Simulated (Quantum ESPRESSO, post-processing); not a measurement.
# In2Te2, 1 layer: a series in biaxial strain, part 7 of 7

Aim: how the results for In2Te2, 1 layer change with biaxial strain.

Quantum ESPRESSO 7.5; plane-wave DFT, PBE, GBRV ultrasoft pseudopotentials.

So far. Step 9 (Relaxing the ions, 3 %): The relaxation lowers the energy by 6 meV an atom.

## 11. Relaxing the ions, 4 %

m8.relax.in reads:

```
&control
  prefix = 'm8.relax'
  outdir = './out'
  pseudo_dir = './pseudo'
  nstep = 40
  forc_conv_thr = 0.0003
  calculation = 'relax'
  tstress = .true.
/
&system
  ibrav = 0
  nat = 4
  ntyp = 2
  ecutwfc = 50
  ecutrho = 250
  occupations = 'smearing'
  smearing = 'fd'
  degauss = 0.002
/
&electrons
  conv_thr = 1e-09
  mixing_beta = 0.4
  electron_maxstep = 120
  mixing_mode = 'plain'
/
&ions
/
ATOMIC_SPECIES
  Te  127.6000  te_pbe_v1.uspp.F.UPF
  In  114.8180  in_pbe_v1.4.uspp.F.UPF
CELL_PARAMETERS angstrom
  4.55185784664000 0.00000000000000 0.00000000000000
  -2.27592892384000 3.94202453008000 0.00000000000000
  0.00000000000000 0.00000000000000 20.29933350300000
ATOMIC_POSITIONS crystal
  Te  0.333333333300 0.666666666700 0.362087845600
  In  0.000000000000 0.000000000000 0.430525210500
  In  0.000000000000 0.000000000000 0.569474789500
  Te  0.333333333300 0.666666666700 0.637912154400
K_POINTS automatic
  12 12 1 0 0 0
```

On the command line:

```console
$ OMP_NUM_THREADS=1 mpirun -n 8 pw.x -nk 8 -in m8.relax.in > m8.relax.out
```

The log of the run:

```text
[banner, memory and clock lines left out]
Program PWSCF v.7.5 starts
[...]
Message from routine setup:
[...]
number of electrons       =        38.00
     number of Kohn-Sham states=           23
     kinetic-energy cutoff     =      50.0000  Ry
     charge density cutoff     =     250.0000  Ry
[...]
number of k points=    19  Fermi-Dirac smearing, width (Ry)=  0.0020
[...]
Dense  grid:   164245 G-vectors     FFT dimensions: (  45,  45, 200)
[...]
negative rho (up, down):  5.078E-04 0.000E+00
     Starting wfcs are   26 randomized atomic wfcs
[...]
negative rho (up, down):  4.573E-04 0.000E+00
[...]
estimated scf accuracy    <       3.91025608 Ry
[...]
negative rho (up, down):  4.967E-04 0.000E+00
[...]
estimated scf accuracy    <       0.05723429 Ry
[...]
negative rho (up, down):  5.270E-04 0.000E+00
[...]
estimated scf accuracy    <       0.02423508 Ry
[...]
negative rho (up, down):  5.423E-04 0.000E+00
[...]
estimated scf accuracy    <       0.00653357 Ry
[...]
negative rho (up, down):  5.509E-04 0.000E+00
[...]
estimated scf accuracy    <       0.00036799 Ry
[...]
negative rho (up, down):  5.557E-04 0.000E+00
[...]
estimated scf accuracy    <       0.00005445 Ry
[...]
negative rho (up, down):  5.590E-04 0.000E+00
[...]
estimated scf accuracy    <       0.00001250 Ry
[...]
negative rho (up, down):  5.605E-04 0.000E+00
[...]
estimated scf accuracy    <       0.00000290 Ry
[...]
negative rho (up, down):  5.618E-04 0.000E+00
[...]
estimated scf accuracy    <       0.00000004 Ry
[...]
negative rho (up, down):  5.625E-04 0.000E+00
[...]
estimated scf accuracy    <       0.00000002 Ry
[...]
negative rho (up, down):  5.630E-04 0.000E+00
[...]
estimated scf accuracy    <          1.6E-09 Ry
[...]
negative rho (up, down):  5.637E-04 0.000E+00
[...]
the Fermi energy is    -0.7484 ev
!    total energy              =    -320.04905688 Ry
     estimated scf accuracy    <          3.9E-10 Ry
     smearing contrib. (-TS)   =      -0.00000000 Ry
     internal energy E=F+TS    =    -320.04905688 Ry
[...]
one-electron contribution =    -906.32351247 Ry
     hartree contribution      =     467.41006046 Ry
     xc contribution           =    -104.24600583 Ry
     ewald contribution        =     223.11040095 Ry
     convergence has been achieved in  12 iterations
     negative rho (up, down):  5.637E-04 0.000E+00
[...]
Total force =     0.033190     Total SCF correction =     0.000086
[...]
negative rho (up, down):  5.637E-04 0.000E+00
[...]
negative rho (up, down):  5.668E-04 0.000E+00
[...]
negative rho (up, down):  5.631E-04 0.000E+00
[...]
estimated scf accuracy    <       0.00042377 Ry
[...]
negative rho (up, down):  5.625E-04 0.000E+00
[...]
estimated scf accuracy    <       0.00047943 Ry
[...]
negative rho (up, down):  5.621E-04 0.000E+00
[...]
estimated scf accuracy    <       0.00000454 Ry
[...]
negative rho (up, down):  5.617E-04 0.000E+00
[...]
estimated scf accuracy    <       0.00000214 Ry
[...]
negative rho (up, down):  5.615E-04 0.000E+00
[...]
estimated scf accuracy    <       0.00000003 Ry
[...]
negative rho (up, down):  5.614E-04 0.000E+00
[...]
estimated scf accuracy    <          4.6E-09 Ry
[...]
negative rho (up, down):  5.612E-04 0.000E+00
[...]
the Fermi energy is    -0.7432 ev
!    total energy              =    -320.05000942 Ry
     estimated scf accuracy    <          5.2E-10 Ry
     smearing contrib. (-TS)   =      -0.00000000 Ry
     internal energy E=F+TS    =    -320.05000942 Ry
[...]
one-electron contribution =    -905.87712505 Ry
     hartree contribution      =     467.19154533 Ry
     xc contribution           =    -104.25248304 Ry
     ewald contribution        =     222.88805335 Ry
     convergence has been achieved in   7 iterations
     negative rho (up, down):  5.612E-04 0.000E+00
[...]
Total force =     0.024368     Total SCF correction =     0.000088
[...]
negative rho (up, down):  5.612E-04 0.000E+00
[...]
negative rho (up, down):  5.636E-04 0.000E+00
[...]
negative rho (up, down):  5.593E-04 0.000E+00
[...]
estimated scf accuracy    <       0.00041577 Ry
[...]
negative rho (up, down):  5.585E-04 0.000E+00
[...]
estimated scf accuracy    <       0.00045454 Ry
[...]
negative rho (up, down):  5.581E-04 0.000E+00
[...]
estimated scf accuracy    <       0.00000511 Ry
[...]
negative rho (up, down):  5.576E-04 0.000E+00
[...]
estimated scf accuracy    <       0.00000271 Ry
[...]
negative rho (up, down):  5.574E-04 0.000E+00
[...]
estimated scf accuracy    <       0.00000003 Ry
[...]
negative rho (up, down):  5.573E-04 0.000E+00
[...]
estimated scf accuracy    <          2.6E-09 Ry
[...]
negative rho (up, down):  5.573E-04 0.000E+00
[...]
estimated scf accuracy    <          2.4E-09 Ry
[...]
negative rho (up, down):  5.572E-04 0.000E+00
[...]
estimated scf accuracy    <          4.2E-10 Ry
[...]
negative rho (up, down):  5.572E-04 0.000E+00
[...]
the Fermi energy is    -0.7366 ev
!    total energy              =    -320.05073660 Ry
     estimated scf accuracy    <          2.6E-12 Ry
     smearing contrib. (-TS)   =      -0.00000000 Ry
     internal energy E=F+TS    =    -320.05073660 Ry
[...]
one-electron contribution =    -905.73361144 Ry
     hartree contribution      =     467.12324850 Ry
     xc contribution           =    -104.26006552 Ry
     ewald contribution        =     222.81969186 Ry
     convergence has been achieved in   9 iterations
     negative rho (up, down):  5.572E-04 0.000E+00
[...]
Total force =     0.015612     Total SCF correction =     0.000004
[...]
negative rho (up, down):  5.572E-04 0.000E+00
[...]
negative rho (up, down):  5.598E-04 0.000E+00
[...]
negative rho (up, down):  5.536E-04 0.000E+00
[...]
estimated scf accuracy    <       0.00049741 Ry
[...]
negative rho (up, down):  5.525E-04 0.000E+00
[...]
estimated scf accuracy    <       0.00052491 Ry
[...]
negative rho (up, down):  5.518E-04 0.000E+00
[...]
estimated scf accuracy    <       0.00000684 Ry
[...]
negative rho (up, down):  5.511E-04 0.000E+00
[...]
estimated scf accuracy    <       0.00000390 Ry
[...]
negative rho (up, down):  5.508E-04 0.000E+00
[...]
estimated scf accuracy    <       0.00000005 Ry
[...]
negative rho (up, down):  5.507E-04 0.000E+00
[...]
smearing contrib. (-TS)   =      -0.00000000 Ry
     internal energy E=F+TS    =    -320.05147195 Ry
[...]
one-electron contribution =    -908.86197415 Ry
     hartree contribution      =     468.68875959 Ry
     xc contribution           =    -104.28223704 Ry
     ewald contribution        =     224.40397965 Ry
     convergence has been achieved in  10 iterations
     negative rho (up, down):  5.517E-04 0.000E+00
[...]
Total force =     0.008696     Total SCF correction =     0.000005
[...]
negative rho (up, down):  5.517E-04 0.000E+00
[...]
negative rho (up, down):  5.554E-04 0.000E+00
[...]
negative rho (up, down):  5.559E-04 0.000E+00
[...]
estimated scf accuracy    <       0.00011087 Ry
[...]
negative rho (up, down):  5.562E-04 0.000E+00
[...]
estimated scf accuracy    <       0.00005913 Ry
[...]
negative rho (up, down):  5.564E-04 0.000E+00
[...]
estimated scf accuracy    <       0.00000145 Ry
[...]
negative rho (up, down):  5.567E-04 0.000E+00
[...]
estimated scf accuracy    <       0.00000046 Ry
[...]
negative rho (up, down):  5.568E-04 0.000E+00
[...]
estimated scf accuracy    <       0.00000002 Ry
[...]
negative rho (up, down):  5.570E-04 0.000E+00
[...]
estimated scf accuracy    <          7.2E-09 Ry
[...]
negative rho (up, down):  5.570E-04 0.000E+00
[...]
estimated scf accuracy    <          4.3E-10 Ry
[...]
negative rho (up, down):  5.571E-04 0.000E+00
[...]
estimated scf accuracy    <          1.2E-10 Ry
[...]
negative rho (up, down):  5.571E-04 0.000E+00
[...]
the Fermi energy is    -0.7215 ev
!    total energy              =    -320.05160721 Ry
     estimated scf accuracy    <          4.1E-12 Ry
     smearing contrib. (-TS)   =      -0.00000001 Ry
     internal energy E=F+TS    =    -320.05160721 Ry
[...]
one-electron contribution =    -911.31745793 Ry
     hartree contribution      =     469.91352540 Ry
     xc contribution           =    -104.28751703 Ry
     ewald contribution        =     225.63984235 Ry
     convergence has been achieved in   9 iterations
     negative rho (up, down):  5.571E-04 0.000E+00
[...]
Total force =     0.008361     Total SCF correction =     0.000004
[...]
negative rho (up, down):  5.571E-04 0.000E+00
[...]
negative rho (up, down):  5.630E-04 0.000E+00
[...]
negative rho (up, down):  5.650E-04 0.000E+00
[...]
estimated scf accuracy    <       0.00058470 Ry
[...]
negative rho (up, down):  5.657E-04 0.000E+00
[...]
estimated scf accuracy    <       0.00041338 Ry
[...]
negative rho (up, down):  5.661E-04 0.000E+00
[...]
estimated scf accuracy    <       0.00000501 Ry
[...]
negative rho (up, down):  5.668E-04 0.000E+00
[...]
estimated scf accuracy    <       0.00000412 Ry
[...]
negative rho (up, down):  5.672E-04 0.000E+00
[...]
estimated scf accuracy    <       0.00000020 Ry
[...]
negative rho (up, down):  5.675E-04 0.000E+00
[...]
estimated scf accuracy    <          7.7E-09 Ry
[...]
negative rho (up, down):  5.676E-04 0.000E+00
[...]
estimated scf accuracy    <       0.00000002 Ry
[...]
negative rho (up, down):  5.677E-04 0.000E+00
[...]
estimated scf accuracy    <          1.3E-09 Ry
[...]
negative rho (up, down):  5.678E-04 0.000E+00
[...]
estimated scf accuracy    <          1.4E-11 Ry
[...]
negative rho (up, down):  5.678E-04 0.000E+00
[...]
estimated scf accuracy    <          3.0E-11 Ry
[...]
negative rho (up, down):  5.679E-04 0.000E+00
[...]
the Fermi energy is    -0.7210 ev
!    total energy              =    -320.05178793 Ry
     estimated scf accuracy    <          5.7E-13 Ry
     smearing contrib. (-TS)   =      -0.00000001 Ry
     internal energy E=F+TS    =    -320.05178792 Ry
[...]
one-electron contribution =    -915.69187502 Ry
     hartree contribution      =     472.09464573 Ry
     xc contribution           =    -104.29479735 Ry
     ewald contribution        =     227.84023872 Ry
     convergence has been achieved in  11 iterations
     negative rho (up, down):  5.679E-04 0.000E+00
[...]
Total force =     0.005947     Total SCF correction =     0.000002
[...]
negative rho (up, down):  5.679E-04 0.000E+00
[...]
negative rho (up, down):  5.694E-04 0.000E+00
[...]
negative rho (up, down):  5.724E-04 0.000E+00
[...]
estimated scf accuracy    <       0.00057022 Ry
[...]
negative rho (up, down):  5.736E-04 0.000E+00
[...]
estimated scf accuracy    <       0.00037207 Ry
[...]
negative rho (up, down):  5.743E-04 0.000E+00
[...]
estimated scf accuracy    <       0.00000374 Ry
[...]
negative rho (up, down):  5.752E-04 0.000E+00
[...]
estimated scf accuracy    <       0.00000344 Ry
[...]
negative rho (up, down):  5.757E-04 0.000E+00
[...]
estimated scf accuracy    <       0.00000028 Ry
[...]
negative rho (up, down):  5.760E-04 0.000E+00
[...]
estimated scf accuracy    <       0.00000001 Ry
[...]
negative rho (up, down):  5.762E-04 0.000E+00
[...]
estimated scf accuracy    <       0.00000003 Ry
[...]
negative rho (up, down):  5.763E-04 0.000E+00
[...]
estimated scf accuracy    <          1.2E-09 Ry
[...]
negative rho (up, down):  5.763E-04 0.000E+00
[...]
estimated scf accuracy    <          2.1E-10 Ry
[...]
negative rho (up, down):  5.764E-04 0.000E+00
[...]
estimated scf accuracy    <          7.2E-11 Ry
[...]
negative rho (up, down):  5.764E-04 0.000E+00
[...]
the Fermi energy is    -0.7219 ev
!    total energy              =    -320.05186241 Ry
     estimated scf accuracy    <          6.4E-12 Ry
     smearing contrib. (-TS)   =      -0.00000001 Ry
     internal energy E=F+TS    =    -320.05186241 Ry
[...]
one-electron contribution =    -919.44848527 Ry
     hartree contribution      =     473.96688560 Ry
     xc contribution           =    -104.29917699 Ry
     ewald contribution        =     229.72891426 Ry
     convergence has been achieved in  11 iterations
     negative rho (up, down):  5.764E-04 0.000E+00
[...]
Total force =     0.001835     Total SCF correction =     0.000010
[...]
negative rho (up, down):  5.764E-04 0.000E+00
[...]
negative rho (up, down):  5.758E-04 0.000E+00
[...]
negative rho (up, down):  5.762E-04 0.000E+00
[...]
estimated scf accuracy    <       0.00000354 Ry
[...]
negative rho (up, down):  5.764E-04 0.000E+00
[...]
estimated scf accuracy    <       0.00000334 Ry
[...]
negative rho (up, down):  5.764E-04 0.000E+00
[...]
estimated scf accuracy    <       0.00000006 Ry
[...]
negative rho (up, down):  5.765E-04 0.000E+00
[...]
estimated scf accuracy    <       0.00000004 Ry
[...]
negative rho (up, down):  5.766E-04 0.000E+00
[...]
estimated scf accuracy    <          4.9E-10 Ry
[...]
negative rho (up, down):  5.766E-04 0.000E+00
[...]
estimated scf accuracy    <          4.9E-10 Ry
[...]
negative rho (up, down):  5.766E-04 0.000E+00
[...]
estimated scf accuracy    <          3.8E-11 Ry
[...]
negative rho (up, down):  5.766E-04 0.000E+00
[...]
estimated scf accuracy    <          1.2E-11 Ry
[...]
negative rho (up, down):  5.766E-04 0.000E+00
[...]
the Fermi energy is    -0.7226 ev
!    total energy              =    -320.05186843 Ry
     estimated scf accuracy    <          5.2E-13 Ry
     smearing contrib. (-TS)   =      -0.00000000 Ry
     internal energy E=F+TS    =    -320.05186842 Ry
[...]
one-electron contribution =    -919.33897963 Ry
     hartree contribution      =     473.91198755 Ry
     xc contribution           =    -104.29798013 Ry
     ewald contribution        =     229.67310379 Ry
     convergence has been achieved in   9 iterations
     negative rho (up, down):  5.766E-04 0.000E+00
[...]
Total force =     0.000618     Total SCF correction =     0.000004
[...]
negative rho (up, down):  5.766E-04 0.000E+00
[...]
negative rho (up, dow
```

Wall time 4.7 min (8 MPI ranks of Arm Neoverse V1, shared host); peak memory 1.9 GiB; 38 min of CPU time.

Step by step:

| step | energy less that of the first step (eV) | largest force (eV/Å) |
| --- | --- | --- |
| 1 | 0.0000 | 0.4496 |
| 2 | -0.0130 | 0.3286 |
| 3 | -0.0229 | 0.2466 |
| 4 | -0.0297 | 0.1379 |
| 5 | -0.0313 | 0.1209 |
| 6 | -0.0329 | 0.1510 |
| 7 | -0.0347 | 0.1510 |
| 8 | -0.0372 | 0.1073 |
| 9 | -0.0382 | 0.0273 |
| 10 | -0.0383 | 0.0082 |
| 11 | -0.0383 | 0.0000 |

The atoms that moved most (Å):

| atom | dx | dy | dz | length |
| --- | --- | --- | --- | --- |
| Te4 | 0.000 | 0.000 | -0.087 | 0.087 |
| Te1 | 0.000 | 0.000 | 0.087 | 0.087 |
| In3 | 0.000 | 0.000 | 0.007 | 0.007 |
| In2 | 0.000 | 0.000 | -0.007 | 0.007 |

Final coordinates:

```xyz
4
Lattice="4.5519 0.0000 0.0000 -2.2759 3.9420 0.0000 0.0000 0.0000 20.2993" Properties=species:S:1:pos:R:3
Te    0.0000    2.6280    7.4376
In    0.0000    0.0000    8.7324
In    0.0000    0.0000   11.5669
Te    0.0000    2.6280   12.8617
```

The relaxation lowers the energy by 10 meV an atom.

Read from the output:

```
free energy  : -4354.5275 eV
Fermi energy : -0.723 eV
```

## 12. SCF with pw.x, 4 %

m8.scf.in reads:

```
&control
  prefix = 'm8.scf'
  outdir = './out'
  pseudo_dir = './pseudo'
  calculation = 'scf'
  tprnfor = .true.
/
&system
  ibrav = 0
  nat = 4
  ntyp = 2
  ecutwfc = 40
  ecutrho = 200
  occupations = 'smearing'
  smearing = 'fd'
  degauss = 0.002
  nbnd = 23
/
&electrons
  conv_thr = 1e-09
  mixing_beta = 0.4
  electron_maxstep = 120
  mixing_mode = 'plain'
/
ATOMIC_SPECIES
  Te  127.6000  te_pbe_v1.uspp.F.UPF
  In  114.8180  in_pbe_v1.4.uspp.F.UPF
CELL_PARAMETERS angstrom
  4.55185784664000 0.00000000000000 0.00000000000000
  -2.27592892384000 3.94202453008000 0.00000000000000
  0.00000000000000 0.00000000000000 20.29933350300000
ATOMIC_POSITIONS crystal
  Te  0.333333333300 0.666666666700 0.366395611100
  In  0.000000000000 0.000000000000 0.430183461500
  In  0.000000000000 0.000000000000 0.569816538500
  Te  0.333333333300 0.666666666700 0.633604388900
K_POINTS automatic
  12 12 1 0 0 0
```

On the command line:

```console
$ OMP_NUM_THREADS=1 mpirun -n 8 pw.x -nk 8 -in m8.scf.in > m8.scf.out
```

The log of the run:

```text
[banner, memory and clock lines left out]
Program PWSCF v.7.5 starts
[...]
Message from routine setup:
[...]
number of electrons       =        38.00
     number of Kohn-Sham states=           23
     kinetic-energy cutoff     =      40.0000  Ry
     charge density cutoff     =     200.0000  Ry
[...]
number of k points=    19  Fermi-Dirac smearing, width (Ry)=  0.0020
[...]
Dense  grid:   117623 G-vectors     FFT dimensions: (  40,  40, 180)
[...]
negative rho (up, down):  3.037E-04 0.000E+00
     Starting wfcs are   26 randomized atomic wfcs
[...]
negative rho (up, down):  1.739E-04 0.000E+00
[...]
estimated scf accuracy    <       3.87778858 Ry
[...]
negative rho (up, down):  1.337E-04 0.000E+00
[...]
estimated scf accuracy    <       0.04501463 Ry
[...]
negative rho (up, down):  2.615E-04 0.000E+00
[...]
estimated scf accuracy    <       0.01445337 Ry
[...]
negative rho (up, down):  2.000E-04 0.000E+00
[...]
estimated scf accuracy    <       0.00161705 Ry
[...]
negative rho (up, down):  1.409E-04 0.000E+00
[...]
estimated scf accuracy    <       0.00036190 Ry
[...]
negative rho (up, down):  1.288E-04 0.000E+00
[...]
estimated scf accuracy    <       0.00005594 Ry
[...]
negative rho (up, down):  1.165E-04 0.000E+00
[...]
estimated scf accuracy    <       0.00001228 Ry
[...]
negative rho (up, down):  1.116E-04 0.000E+00
[...]
estimated scf accuracy    <       0.00000080 Ry
[...]
negative rho (up, down):  1.095E-04 0.000E+00
[...]
estimated scf accuracy    <       0.00000005 Ry
[...]
negative rho (up, down):  1.087E-04 0.000E+00
[...]
estimated scf accuracy    <       0.00000003 Ry
[...]
negative rho (up, down):  1.083E-04 0.000E+00
[...]
estimated scf accuracy    <          6.0E-09 Ry
[...]
negative rho (up, down):  1.082E-04 0.000E+00
[...]
estimated scf accuracy    <          1.4E-09 Ry
[...]
negative rho (up, down):  1.081E-04 0.000E+00
[...]
the Fermi energy is    -0.7227 ev
!    total energy              =    -320.04443752 Ry
     estimated scf accuracy    <          3.4E-11 Ry
     smearing contrib. (-TS)   =      -0.00000000 Ry
     internal energy E=F+TS    =    -320.04443752 Ry
[...]
one-electron contribution =    -919.06870552 Ry
     hartree contribution      =     473.77651445 Ry
     xc contribution           =    -104.29491191 Ry
     ewald contribution        =     229.54266546 Ry
     convergence has been achieved in  13 iterations
     negative rho (up, down):  1.081E-04 0.000E+00
[...]
Total force =     0.000039     Total SCF correction =     0.000038
[...]
```

Elapsed: 23 s, on 8 MPI ranks; peak memory 1.5 GiB; 3.1 min of CPU time.

Read from the output:

```
free energy                          : -4354.4264 eV
Fermi energy                         : -0.7227 eV
valence top, on the run's zero       : -1.122 eV
conduction bottom, on the run's zero : -0.3931 eV
gap by band count                    : 0.7284 eV
```

## 13. The series side by side

The series in one table, energies over the lowest:

| biaxial strain | energy (eV) | gap along the path (eV) | upper vacuum level over the valence top of the mesh (eV) | lower vacuum level over that top (eV) |
| --- | --- | --- | --- | --- |
| -4 % | 0.0959 | 1.496 | 5.31 | 5.31 |
| -3 % | 0.0529 | 1.59 | 5.423 | 5.423 |
| -2 % | 0.0232 | 1.65 | 5.505 | 5.505 |
| -1 % | 0.0058 | 1.539 | 5.462 | 5.462 |
| 0 % | 0.0000 | 1.359 | 5.422 | 5.422 |
| 1 % | 0.0049 | 1.184 | 5.385 | 5.385 |
| 2 % | 0.0199 | 1.021 | 5.357 | 5.357 |
| 3 % | 0.0442 | 0.8681 | 5.334 | 5.334 |
| 4 % | 0.0771 | 0.7255 | 5.316 | 5.316 |

## 14. The arithmetic

A parabola through the energies within ±2 % has E = 53.88 eV × ε² -0.076 eV × ε; for the curvature, over A = 16.590 Å² this is 53.88 × 1/16.590 × 16.02 = 52 N/m.

## 15. What came out

```json
{"C11 + C12": "52 N/m", "gap along the path, at -4 % and at 4 %": "1.50, 0.73 eV", "upper vacuum level over the valence top of the mesh, at -4 % and at 4 %": "5.31, 5.32 eV", "lower vacuum level over that top, at -4 % and at 4 %": "5.31, 5.32 eV"}
```

**Reading.** The series holds 9 members; C11 + C12: 52 N/m (PBE, GBRV ultrasoft). The energy is lowest near zero strain. From -4 % to 4 % the gap along the path goes from 1.50 to 0.73 eV by way of 1.65 at -2 %. From -4 % to 4 % the upper vacuum level over the valence top of the mesh goes from 5.31 to 5.32 eV by way of 5.51 at -2 %. From -4 % to 4 % the lower vacuum level over that top goes from 5.31 to 5.32 eV by way of 5.51 at -2 %. Semilocal gaps are too small; the 1×1 cell can't ripple over many cells under compression as a free sheet would. No spin-orbit coupling.

[Logs are printed without paths, hosts, clocks, repeated set-up lines and the standing remarks that a program may print on its own settings, such as how far it seeks lower states.]

[Hosts, paths, dates, database ids (printed as entryN), source tags and the programs' standing remarks are cut or masked in the printed files.]

[Maps of the electrostatic potential energy from the unnamed code leave out the sawtooth potential of an applied field or a dipole correction, so their vacuum need not be flat; planar profiles and work functions include it.]
